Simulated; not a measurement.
# Simulated STM of 1T-SiTe2, 2 layers, AA, part 3 of 3

Wanted: filled- and empty-state images of 1T-SiTe2, 2 layers, AA.

Plane-wave DFT, PBE-D4, built-in PAW (the session's first sound run).

So far. Step 2 (Relaxation): The lattice constant a goes from 3.423 to 3.743 Å.

## 3. Images and spectra (continued)

Level of this step: plane-wave DFT, PBE-D4, built-in PAW; Tersoff-Hamann images.

Band density in the ca plane at fractional y = 0.000, with atoms of Si within 0.2 Å of it.

Ten steps, logarithmic in the rise over the least value, from '0' (0.00 × 1e-2 Å⁻³) to '9' (4.61 × 1e-2 Å⁻³), each cell a mean:
```
00000000000000112344567767765444222344567767
00000000000000123466778888877765433566778888
00000000000000134678888777888886544678888777
00000000000001235789998656789997645789998766
00000000000001235789998646799998655789998655
00000000000001235789998656799997645789998655
00000000000001235689998767889987545689988766
00000000000000124567888878888776434577888888
00000000000000123455667878876654323455667878
00000000000000112233457756764343212334457756
```
Columns run along c (16.0 Å, from fractional 0.05 to 0.65 of the cell), rows up along a (3.7 Å). Atoms in or near the plane, at fractional coordinates: Si at (0.38, 0.00), Si at (0.62, 0.00).

Band density in the ca plane at fractional y = 0.000, with atoms of Si within 0.2 Å of it.

Ten steps, logarithmic in the rise over the least value, from '0' (0.00 Å⁻³) to '9' (0.11 Å⁻³), each cell a mean:
```
00000000000001234455678777876555434455678877
00000000000001234667788888887766545567788888
00000000000001245788888888888887656788888888
00000000000001356899998767899998766899998767
00000000000012356899998766899998767899998766
00000000000002356899998767899998766899998767
00000000000001346789998877899988656789998877
00000000000001245677888888888876555678888888
00000000000001234566678878887665444556678878
00000000000001223455567766775544433445567766
```
Columns run along c (16.0 Å, from fractional 0.05 to 0.65 of the cell), rows up along a (3.7 Å). Atoms in or near the plane, at fractional coordinates: Si at (0.38, 0.00), Si at (0.62, 0.00).

Band density in the ca plane at fractional y = 0.000, with atoms of Si within 0.2 Å of it.

Ten steps, logarithmic in the rise over the least value, from '0' (0.00 Å⁻³) to '9' (0.14 Å⁻³), each cell a mean:
```
00000000000001234456678878887655444455688878
00000000000001234667789989988776545667789989
00000000000001345788999988999887656788999888
00000000000001356899999877899998766899999877
00000000000012357899999767899998767899998767
00000000000002356899999877899998767899998777
00000000000001346789999888899988666789999888
00000000000001245678889999998876555678889999
00000000000001234566789988987665444566789988
00000000000001223455678767886554434455678867
```
Columns run along c (16.0 Å, from fractional 0.05 to 0.65 of the cell), rows up along a (3.7 Å). Atoms in or near the plane, at fractional coordinates: Si at (0.38, 0.00), Si at (0.62, 0.00).

By hand: a state at energy E under a flat barrier decays with κ = 0.512 √(barrier in eV) Å⁻¹. For the window at +0.8 V the mean barrier is 4.72 − (+0.40) = 4.32 eV, so κ = 1.07 Å⁻¹ for states at the zone centre; the fit gives 1.33 Å⁻¹. It is larger, as for states with momentum along the surface, which decay faster.

Over the biases and setpoints the corrugation runs from 0.066 to 0.33 Å.

## 4. The same run with other settings

A run with a changed input: it repeats the earlier run that gave the images with kpoints.mp_grid.grid from [24, 24, 1] to [5, 5, 1]; its output block differs too.

File input.yaml:

```yaml
crystal:
  lattice:
    - [3.7428698859, 0.0, 0.0]
    - [-1.871434943, 3.2414204043, 0.0]
    - [0.0, 0.0, 26.8283181784]
  atoms:
    - { symbol: Te, position: [0.6666666667, 0.3333333333, 0.3168294018] }
    - { symbol: Si, position: [0.0, 0.0, 0.3774534436] }
    - { symbol: Te, position: [0.3333333333, 0.6666666667, 0.4381756888] }
    - { symbol: Te, position: [0.6666666667, 0.3333333333, 0.5618243112] }
    - { symbol: Si, position: [0.0, 0.0, 0.6225465564] }
    - { symbol: Te, position: [0.3333333333, 0.6666666667, 0.6831705982] }
kpoints:
  mp_grid: { grid: [5, 5, 1] }
hamiltonian:
  xc: pbe
  dispersion: d4
scf:
  occupations: { method: fermi_dirac, width: 0.05 }
  convergence: { dr2_threshold: 1.0e-09 }
  n_extra_bands: 13
efield:
  axis: 3
  dipole_correction: true
  ramp_position: 0.97
  ramp_width: 0.06
output:
  band_densities: [{ e_range: [-2.0, 0] }, { e_range: [0, 2.0] }]
  write_potential: true
  write_density: true
  volumetric_format: npy
```

Started as:

```sh
> dft run input.yaml --threads 2 --pin off --max-ram 3072MiB --backend cpu --events-out ev --progress --plain --runs-dir out
```

Numbers of over 12 decimals in the logs are rounded to 6 here.

The program printed:

```text
[...]
Crystal: 6 atoms, lattice volume = 325.487 Å³
Basis set: ecut = 420 eV, 6401 PW (Γ)
Bands: 49, of which v1, the nominal top of the filled ones, is band 36 counted from 1 (35 counted from 0)
Symmetry: 6 space group operations
k-points: 5 of 25 (time reversal used)
[...]
SCF iter   1: F=—  HF=-29193.588578 eV  |F-HF|=—  |Δ(HF+E_count)|=         —  Δρ=2.79e-3  dr2=1.65e-1  ethr=1.77e-3  p=0.000 e·Å  D=2.08e-14 V/Å  ΔV_dip=-0.00 eV  dr2_dipole=5.71e-7  V_vac-E_F(+/−)=4.43/4.43 eV  ⟨swp⟩=8.8  Hψ=1210  notcnv=0  defer=6
[...]
SCF iter  10: F=-29193.573701 eV  HF=-29193.573701 eV  |F-HF|=7.57e-10  |Δ(HF+E_count)|=   1.48e-8  Δρ=2.41e-7  dr2=1.41e-10  ethr=1.39e-12  p=0.000 e·Å  D=3.68e-11 V/Å  ΔV_dip=-0.00 eV  dr2_dipole=2.75e-14  V_vac-E_F(+/−)=4.75/4.75 eV  ⟨swp⟩=13.8  Hψ=1045  notcnv=0
SCF 1 converged in 10 iterations: F = -29193.573701 eV  dr2 = 1.41e-10
[...]
SCF converged after 10 iterations
Free energy (F): -29193.573701 eV
[...]
Internal energy: -29193.531670 eV  (E = F + TS)
E sigma→0 (E₀):  -29193.552685 eV
Entropy (-TS):   -0.042030 eV (-7.005 meV/atom)
Fermi energy:    2.119023 eV
Dipole field:    D = -0.000000 V/Å  (p = -0.000000 e·Å, saw-weighted, corrected)
Work function:   Φ+ = 4.7508 eV   Φ− = 4.7507 eV
[...]
--- Band table (eV; the first three rows and the last of 5) ---
  k-point 0: bands = [... 32 lower, 2.0955, 2.0955, 2.1708, 2.1708, 3.4368, 4.0052, 5.3032, 5.3204, ... 9 higher]
  k-point 1: bands = [... 32 lower, 0.4054, 1.1182, 2.1163, 2.2773, 3.2940, 3.6102, 5.4653, 5.8679, ... 9 higher]
  k-point 2: bands = [... 32 lower, 0.4428, 0.7373, 1.4994, 1.6772, 1.7080, 2.0431, 4.9712, 5.2124, ... 9 higher]
  k-point 4: bands = [... 32 lower, 0.0877, 0.2854, 0.6659, 0.9179, 2.6549, 2.8598, 5.3772, 5.5136, ... 9 higher]
--- Band densities, each state counted as filled ---
  window                                       electrons  max residual (eV)  cut levels
  e_range: [-2, 0]                              8.720000             5.3e-6           0
  e_range: [0, 2]                               3.680000             4.0e-4           0
```

It took 14 s on 2 threads of Arm Neoverse N1, shared host; peak memory 0.51 GiB.

| quantity | this run | earlier run | difference |
| --- | --- | --- | --- |
| work function, upper face (eV) | 4.751 | 4.724 | 0.027 |
| decay constant at -2 V (Å⁻¹) | 1.351 | 1.335 | 0.016 |
| corrugation at -2 V, setpoint from 3.5 Å (Å) | 0.3140 | 0.3262 | -0.012 |
| decay constant at +2 V (Å⁻¹) | 0.9608 | 1.012 | -0.051 |
| corrugation at +2 V, setpoint from 3.5 Å (Å) | 0.2512 | 0.2098 | 0.041 |

What moves beyond 0.01 in its unit (for the dipole 0.5 % and 5e-5 e·Å, for corrugations under 0.1 Å a tenth of their size): decay constant at +2 V (-0.0515 Å⁻¹), corrugation at +2 V, setpoint from 3.5 Å (+0.0414 Å), work function, upper face (+0.0268 eV), decay constant at -2 V (+0.0158 Å⁻¹) and corrugation at -2 V, setpoint from 3.5 Å (-0.0123 Å).

The change shows in the results, which are not taken further.

## 5. A changed input: efield.amplitude = -0.3

Another changed input: it repeats the earlier run that gave the images with efield.amplitude to -0.3; its output block differs too.

Changes to input.yaml since step 4:

```diff
@@ -13,3 +13,3 @@
 kpoints:
-  mp_grid: { grid: [5, 5, 1] }
+  mp_grid: { grid: [24, 24, 1] }
 hamiltonian:
@@ -26,2 +26,3 @@
   ramp_width: 0.06
+  amplitude: -0.3
 output:
```

The program printed:

```text
[...]
Crystal: 6 atoms, lattice volume = 325.487 Å³
Basis set: ecut = 420 eV, 6401 PW (Γ)
Bands: 49, of which v1, the nominal top of the filled ones, is band 36 counted from 1 (35 counted from 0)
Symmetry: 6 space group operations
k-points: 61 of 576 (time reversal used)
[...]
SCF iter   9: F=-29193.604454 eV  HF=-29193.604454 eV  |F-HF|=2.98e-10  |Δ(HF+E_count)|=   4.74e-9  Δρ=4.13e-7  dr2=7.92e-10  ethr=1.39e-12  p=-0.251 e·Å  D=-1.40e-1 V/Å  ΔV_dip=3.75 eV  dr2_dipole=2.75e-12  V_vac-E_F(+/−)=2.82/6.48 eV  ⟨swp⟩=14.5  Hψ=13768  notcnv=0
SCF 1 converged in 9 iterations: F = -29193.604454 eV  dr2 = 7.92e-10
[...]
SCF converged after 9 iterations
Free energy (F): -29193.604454 eV
[...]
Internal energy: -29193.579380 eV  (E = F + TS)
E sigma→0 (E₀):  -29193.591917 eV
Entropy (-TS):   -0.025075 eV (-4.179 meV/atom)
Fermi energy:    2.130127 eV
Dipole field:    D = -0.139681 V/Å  (p = -0.251251 e·Å, saw-weighted, corrected)
Work function:   not extracted (applied field tilts the vacuum); planar V_es + V_field profile in the machine report
[...]
--- Band table (eV; the first three rows and the last of 61) ---
  k-point 0: bands = [... 32 lower, 2.1243, 2.1243, 2.2022, 2.2022, 3.4298, 3.9998, 5.2752, 5.3220, ... 9 higher]
  k-point 1: bands = [... 32 lower, 2.0177, 2.0802, 2.1922, 2.2717, 3.6482, 4.1454, 5.2339, 5.3486, ... 9 higher]
  k-point 2: bands = [... 32 lower, 1.6820, 1.7157, 2.2804, 2.3744, 4.0425, 4.3046, 5.1323, 5.2292, ... 9 higher]
  k-point 60: bands = [... 32 lower, 0.1816, 0.1940, 0.8746, 0.8954, 2.2652, 2.9377, 5.6314, 5.6508, ... 9 higher]
--- Band densities, each state counted as filled ---
  window                                       electrons  max residual (eV)  cut levels
  e_range: [-2, 0]                              8.604167             7.4e-6           0
  e_range: [0, 2]                               3.694444             4.7e-4           0
```

It took 2.1 min on 2 threads; peak memory 1.2 GiB; 4 min of CPU time.

This step gave:

| Property | Result |
| --- | --- |
| energy at zero smearing | -29193.5919 eV |
| dipole along the normal | -0.2513 e·Å |
| decay constant at -2 V | 1.230 Å⁻¹ |
| decay constant at +2 V | 0.7949 Å⁻¹ |

Tip height over the top atom over a1 and a2. Constant current at the density 1.272e-04 e/Å^3, sample bias -2 V.

Ten even steps from '0' (3.34 Å) to '9' (3.67 Å):
```
111223445566666665544322111
112234456667777666544322111
122345567777877776554322111
223455677888888776554322111
234556788899988876554322112
344567889999998876544322122
345678899999998876543322223
456778999999998776543222223
456788999999988765433222233
566789999999987665432212234
567789999999877654322112234
567889999998876543221112234
567788999887765432211112234
567788888877654332110112334
566778887766543321000012334
566777777665433210000012334
556666666554322100000012234
455555555443221000000012234
444555444332211000000112233
344444433322110000000112233
333333332221111000011112223
222222222211111111111112222
222222222222222222222222222
111111122222223332222222111
111111222333333333333222111
111112233344444444433322111
011122334455555555443322111
```
Columns: a1 from 0 to 0.963; rows upwards: a2 from 0 to 0.963.

Tip height over the top atom over a1 and a2. Constant current at the density 8.266e-05 e/Å^3, sample bias +2 V.

Ten even steps from '0' (3.40 Å) to '9' (3.62 Å):
```
000122345566666665543221000
001223455667777665543221000
012234566777877766543221000
122345677888888776543221101
223456778899988776543221111
234567788999988776543221112
345677899999998776543221122
455678899999988765543221223
456788999999988765433222233
566789999999987665432222234
567789999999877654332222334
567889999998876544322222344
567788898887765543222222345
567788888877655432211122345
566777777766554322111122345
566677776665443221111122344
555666665554432211111122344
455555555443322111111122334
444444444333221111111122333
333333333322221111111222233
222222222222221111112222222
222222222222222222222222222
111111111222222222222221111
000011112223333333332221111
000001122333444444333221100
000011223344455544433221100
000012234455555555443221000
```
Columns: a1 from 0 to 0.963; rows upwards: a2 from 0 to 0.963.

| quantity | this run | earlier run | difference |
| --- | --- | --- | --- |
| dipole along the normal (e·Å) | -0.2513 | 5.07e-8 | -0.25 |
| decay constant at -2 V (Å⁻¹) | 1.230 | 1.335 | -0.10 |
| corrugation at -2 V, setpoint from 3.5 Å (Å) | 0.3335 | 0.3262 | 0.0073 |
| decay constant at +2 V (Å⁻¹) | 0.7949 | 1.012 | -0.22 |
| corrugation at +2 V, setpoint from 3.5 Å (Å) | 0.2163 | 0.2098 | 0.0065 |

The applied field differs between the two, so the dipoles differ in any case.

Besides the dipole, what moves beyond 0.01 in its unit (for the dipole 0.5 % and 5e-5 e·Å, for corrugations under 0.1 Å a tenth of their size): decay constant at +2 V (-0.217 Å⁻¹) and decay constant at -2 V (-0.105 Å⁻¹).

## 6. Outcome

| Item | Value |
| --- | --- |
| work function | 4.72 eV |
| filled states, sample bias -0.8 V, setpoint the mean density at 3.5 Å | corrugation 0.30 Å, highest over Te |
| filled states, sample bias -2 V, setpoint the mean density at 3.5 Å | corrugation 0.33 Å, highest over Te |
| filled states, sample bias -3 V, setpoint the mean density at 3.5 Å | corrugation 0.29 Å, highest over Te |
| empty states, sample bias +0.8 V, setpoint the mean density at 3.5 Å | corrugation 0.20 Å, highest over Te |
| empty states, sample bias +2 V, setpoint the mean density at 3.5 Å | corrugation 0.21 Å, highest over Te |
| empty states, sample bias +3 V, setpoint the mean density at 3.5 Å | corrugation 0.066 Å, highest 2.2 Å off the nearest upper atom (Te) |

In words: The bright spots lie over Te in the filled states and over Te or, by bias and height, over a site between the upper atoms in the empty states, with corrugations from 0.066 to 0.33 Å. Between 3 and 5 Å the density falls as exp(−2κz) with κ from 0.91 to 1.35 Å⁻¹, so the current drops by a factor of 6.1 to 15 per ångström. The Tersoff-Hamann model takes an s-wave tip and leaves out forces between tip and sample. Spin-orbit coupling is left out, which matters for the bands of elements this heavy.

[Logs are printed without paths, hosts, clocks, repeated set-up lines and the standing remarks that a program may print on its own settings, such as how far it seeks lower states.]

[Hosts, paths, dates, database ids (printed as entryN), source tags and the programs' standing remarks are cut or masked in the printed files.]
